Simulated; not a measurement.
Entries from a set of simulations; values are calculated unless marked as measured.

```cif
data_bi
_symmetry_space_group_name_H-M 'P 1'
_symmetry_Int_Tables_number 1
_cell_length_a 4.3892
_cell_length_b 4.3892
_cell_length_c 42.3867
_cell_angle_alpha 90.000
_cell_angle_beta 90.000
_cell_angle_gamma 120.000
_cell_volume 707.19
loop_
_atom_site_label
_atom_site_type_symbol
_atom_site_fract_x
_atom_site_fract_y
_atom_site_fract_z
_atom_site_occupancy
Bi1 Bi 0.66667 0.33333 0.43056 1
Bi2 Bi 0.33333 0.66667 0.47045 1
Bi3 Bi 0.00000 0.00000 0.52955 1
Bi4 Bi 0.66667 0.33333 0.56944 1
_calc_subject 'The bismuthene bilayer (AB) under a gate'
_calc_method 'plane-wave DFT, PBE-D3(BJ), built-in PAW (and 1 further level or step)'
_calc_program 'unnamed code'
_calc_settings_of_one_run 'cutoff 420 eV, 48×48×1 k-mesh, Fermi-Dirac occupations, smearing width 0.05 eV, 2 layers, stack bismuthene bilayer (AB), gates one, above, added electrons 0, PAW set soft 2, distance from the layer to a gate 5 Å'
_calc_cost '11 runs, 51 min in all on 4 threads of Arm Neoverse V2, shared host (the runs of this entry)'
_calc_notes 'The program’s warnings: xc potential rough in thin density. Spin-orbit coupling is left out, which matters for the bands of elements this heavy.'
_calc_gap_with_uncharged_gates 'none'
_calc_gate_voltage_at_11x1e13_holes_per_cm2 '-7.74 V'
_calc_gate_voltage_at_6x1e13_electrons_per_cm2 '+4.01 V'
_calc_total_capacitance_near_9x1e13_holes_per_cm2 '2.24 µF/cm²'
```

[Logs are printed without paths, hosts, clocks, repeated set-up lines and the standing remarks that a program may print on its own settings, such as how far it seeks lower states.]

[Hosts, paths, dates, database ids (printed as entryN), source tags and the programs' standing remarks are cut or masked in the printed files.]

[Maps of the electrostatic potential energy from the program leave out the sawtooth potential of an applied field or a dipole correction, so their vacuum need not be flat; planar profiles and work functions include it.]
